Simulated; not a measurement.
Computed results, one entry a study.

```json
{"subject": "HfC (model cell, started as zinc blende): from the cell to its phonons", "lattice_ang": [[0.0, 2.4979, 2.4979], [2.4979, 0.0, 2.4979], [2.4979, 2.4979, 0.0]], "atoms": [["Hf", 1.0, 0.0, 0.0], ["C", 0.25, 0.25, 0.25]], "method": "DFT PBEsol, scalar-relativistic, plane waves, PAW", "program": "unnamed code", "settings_of_one_run": "cutoff 420 eV, 12×12×12 k-mesh, 4×4×4 q-mesh, Gaussian occupations, smearing width 0.01 eV", "cost": "5 runs, 4.4 min in all on 4 threads of Arm Neoverse V2, shared host (the runs of this entry)", "notes": "The structure was built from a prototype and need not be the compound’s stable phase. The program’s warnings: phonon interpolation lacks quadrupole term. The program warns that the interpolation holds no quadrupole term, so branches close to Γ can be off in this crystal. Spin-orbit coupling is left out, which can matter for the heavy elements here. The starting cell was built on a prototype and not taken from a measurement, so the phase need not exist. These are harmonic frequencies at zero temperature: anharmonic shifts, linewidths and thermal expansion are left out.", "results": {"space_group_after_relaxation_within_0p01_a": "F-43m", "volume_per_atom": "15.6 Å³", "gap_on_the_k_mesh": "0.185 eV", "highest_optical_mode_at_the_zone_centre_no_lo_to_term": "558 cm⁻¹", "lowest_optical_zone_centre_mode": "558 cm⁻¹", "lowest_mode_on_the_q_mesh_acoustic_modes_at_gamma_apart": "48.9 cm⁻¹", "highest_frequency_on_the_path_or_at_a_solved_wavevector": "683 cm⁻¹", "zero_point_energy_per_atom": "64.0 meV", "heat_capacity_at_300_k": "19.1 J/(mol atoms K)", "vibrational_entropy_at_300_k": "23.5 J/(mol atoms K)", "debye_temperature_second_moment": "767 K", "imaginary_modes_on_the_4x4x4_q_mesh": "none"}}
```

[Logs are printed without paths, hosts, clocks, repeated set-up lines and the standing remarks that a program may print on its own settings, such as how far it seeks lower states.]

[Hosts, paths, dates, database ids (printed as entryN), source tags and the programs' standing remarks are cut or masked in the printed files.]
